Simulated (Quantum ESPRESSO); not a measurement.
Computed results, one entry a study.

### Ga2AsP (As on 50 % of the P sites, one arrangement): spectral function in the small cell's zone

It takes space group Ima2 (No. 46, orthorhombic). Conventional cell: a = 7.852 Å, b = 7.852 Å, c = 11.104 Å, α = 90.00°, β = 90.00°, γ = 90.00°. Ga has 1 P at 2.36 Å and 3 As at 2.42 Å nearest. Ga has 3 P at 2.39 Å and 1 As at 2.45 Å nearest. Nearest to Ga lie 2 P at 2.37 Å and 2 As at 2.43 to 2.44 Å. As has 4 Ga at 2.42 to 2.45 Å nearest. P has 4 Ga at 2.36 to 2.39 Å nearest. As has 4 Ga at 2.42 to 2.44 Å nearest. It derives from GaP. Farther neighbours are not listed.

| Item | Value |
| --- | --- |
| method | DFT, LDA, plane waves, ultrasoft GBRV pseudopotentials, scalar-relativistic |
| program | Quantum ESPRESSO 7.5 |
| settings of one run | cutoff 544.2 eV, 4×4×4 k-mesh, fd occupations, smearing width 0.02 eV, gbrv-lda-1.5, 114 bands, photon energies (21.2, 40.8, 1486.7, 2984.3, 5414.7) eV, gaussian fwhm 0.1 eV, lorentzian fwhm at zero 0.1 eV, lorentzian slope 0.05 eV per eV, sample temperature 20 K, light linear, analyser angle 54.7 deg from the beam (unpolarised) or the polarisation (linear), emission gaussian fwhm 0.3 eV, DOS method Gaussian |
| cost | 4 runs, 13 min in all on 8 MPI ranks of Arm Neoverse V2, shared host (the runs of this entry) |
| notes | The structure was built from a prototype and need not be the compound’s stable phase. At 1486.7 eV the valence spectrum has its highest listed peaks within 13 eV at 1.8 eV (As 4p), 2.4 eV (mixed, As 4p leading), 3.2 eV (mixed, As 4p leading), 6.5 eV (mixed, Ga 4s leading) and 10.6 eV (mixed, As 4s leading), and the deeper Ga 3d line at 14.7 eV is higher still (without the spin–orbit splitting that a measurement shows). Semilocal Kohn–Sham gaps are too small. |
| least gap of the main run, on its meshes and path | 0.85 eV |
| valence top among the solved points | 0.00 eV, weight 0.96 at (0.00, 0.00, 0.00) of the small cell's zone |
| conduction bottom among the solved points | 0.85 eV, weight 0.91 at (0.00, 0.00, 0.00) of the small cell's zone |
| weight of the stored levels near the edges (6 eV each way at most) held by levels of under half a state | 29 %, in 8.5 levels a point |

In Ga2AsP (As on 50 % of the P sites, one arrangement), 59 % of the unfolded weight of the stored levels near the edges (6 eV each way at most) lies in levels of weight 0.8 or more, which follow one band of the small cell, and 29 % in levels under 0.5; close or degenerate levels can share a band's weight without a visible splitting, and the cell has a gap of 0.85 eV. At 21.2 eV the valence spectrum has its highest listed peaks within 10.8 eV at 1.2 eV (As 4p), 1.8 eV (As 4p), 2.4 eV (As 4p), 3.2 eV (As 4p) and 3.7 eV (As 4p).

[Hosts, paths, dates, database ids (printed as entryN), source tags and the programs' standing remarks are cut or masked in the printed files.]

[Maps of the electrostatic potential energy from the unnamed code leave out the sawtooth potential of an applied field or a dipole correction, so their vacuum need not be flat; work functions include it.]
